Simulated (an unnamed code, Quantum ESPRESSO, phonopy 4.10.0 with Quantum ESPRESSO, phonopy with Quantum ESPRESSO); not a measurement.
## RbBaIF2 (P4/mmm): converging finite-displacement phonons: from forces to phonons, cutoff 20 Ry

phonopy 4.10.0 with Quantum ESPRESSO 7.5; DFT PBE, scalar-relativistic, plane waves, JTH PAW pseudopotentials.

The structure was built from a prototype and need not be the compound's stable phase.

It takes space group P4/mmm (No. 123, tetragonal). Conventional cell: a = 5.762 Å, b = 5.762 Å, c = 5.762 Å, α = 90.00°, β = 90.00°, γ = 90.00°. Nearest to Rb lie 8 F at 4.07 Å and 4 I at 4.07 Å. Nearest to Ba lie 4 F at 2.88 Å and 2 I at 2.88 Å. F has 2 Ba at 2.88 Å nearest. I has 2 Ba at 2.88 Å and 4 Rb at 4.07 Å nearest. Farther neighbours and most contacts between anions are not listed.

Numbers from this step:

```yaml
highest_optical_zone_centre_mode_no_lo_to_term: 299.0 cm⁻¹
lowest_optical_zone_centre_mode: -129.1 cm⁻¹
```

No LO-TO term; unit eigenvectors of the mass-weighted matrix. The modes at Γ (shares of kinetic energy by element, %) (negative means imaginary):

| mode | frequency (cm⁻¹) | Rb % | Ba % | F % | I % |
| --- | --- | --- | --- | --- | --- |
| 1 | -129.1 | 0 | 43 | 41 | 16 |
| 2 | -129.1 | 0 | 43 | 41 | 16 |
| 3 | -85.8 | 2 | 8 | 56 | 34 |
| 4 | -85.8 | 2 | 8 | 56 | 34 |
| 5 | -61.2 | 70 | 5 | 21 | 4 |
| 6 | -30.7 | 71 | 4 | 8 | 17 |
| 7 | -30.7 | 71 | 4 | 8 | 17 |
| 8 | 0.0 | 22 | 35 | 10 | 33 |
| 9 | 0.0 | 22 | 35 | 10 | 33 |
| 10 | 0.0 | 22 | 35 | 10 | 33 |
| 11 | 17.7 | 0 | 0 | 100 | 0 |
| 12 | 107.6 | 8 | 10 | 69 | 13 |
| 13 | 113.1 | 5 | 10 | 85 | 0 |
| 14 | 113.1 | 5 | 10 | 85 | 0 |
| 15 | 299.0 | 0 | 49 | 0 | 50 |

Displacements in mode 1 (-129.1 cm⁻¹), the largest set to 1:
```
Rb1  0.00  0.00  0.00
Ba2  0.38  0.01  0.00
F3  -0.14 -0.02  0.00
F4  -1.00  0.00  0.00
I5  -0.25 -0.01  0.00
```

Displacements in mode 3 (-85.8 cm⁻¹), the largest set to 1:
```
Rb1 -0.11  0.00  0.00
Ba2  0.18  0.00  0.00
F3   0.73  0.00  0.00
F4   1.00  0.00  0.00
I5  -0.37  0.00  0.00
```

The lowest optical mode at Γ is imaginary, 129i cm⁻¹.

Q: Write an input that reproduces this.

The system, level and task follow from the heading and the kind of results. Meshes, cutoffs and thresholds can't be read from the results; these are the ones that the run used.

Input file phonons.py:

```python
import numpy as np
import phonopy

ph = phonopy.load('phonopy_disp.yaml', produce_fc=False, is_nac=False)
f = np.load('forces.npy')
ph.forces = f - f.mean(axis=1, keepdims=True)
ph.produce_force_constants()
ph.symmetrize_force_constants()
ph.run_qpoints([[0, 0, 0]])
print('THz', np.round(ph.qpoints.frequencies[0], 3))
ph.set_irreps([0, 0, 0], degeneracy_tolerance=0.05)
ph.show_irreps()
```

Run with:

```
> python phonons.py
```

Cost of the run (Quantum ESPRESSO, forces on displaced supercells (altered settings), PBE, RbBaIF2, 5 atoms, k-mesh 4×4×4, supercell 1×1×1): 58 s of wall time on 2 threads of Arm Neoverse V2, shared host.

[Host names and launcher messages were left out of these logs when they were recorded.]

[Logs are printed without paths, hosts, clocks, repeated set-up lines and the standing remarks that a program may print on its own settings, such as how far it seeks lower states.]

[Hosts, paths, dates, database ids (printed as entryN), source tags and the programs' standing remarks are cut or masked in the printed files.]
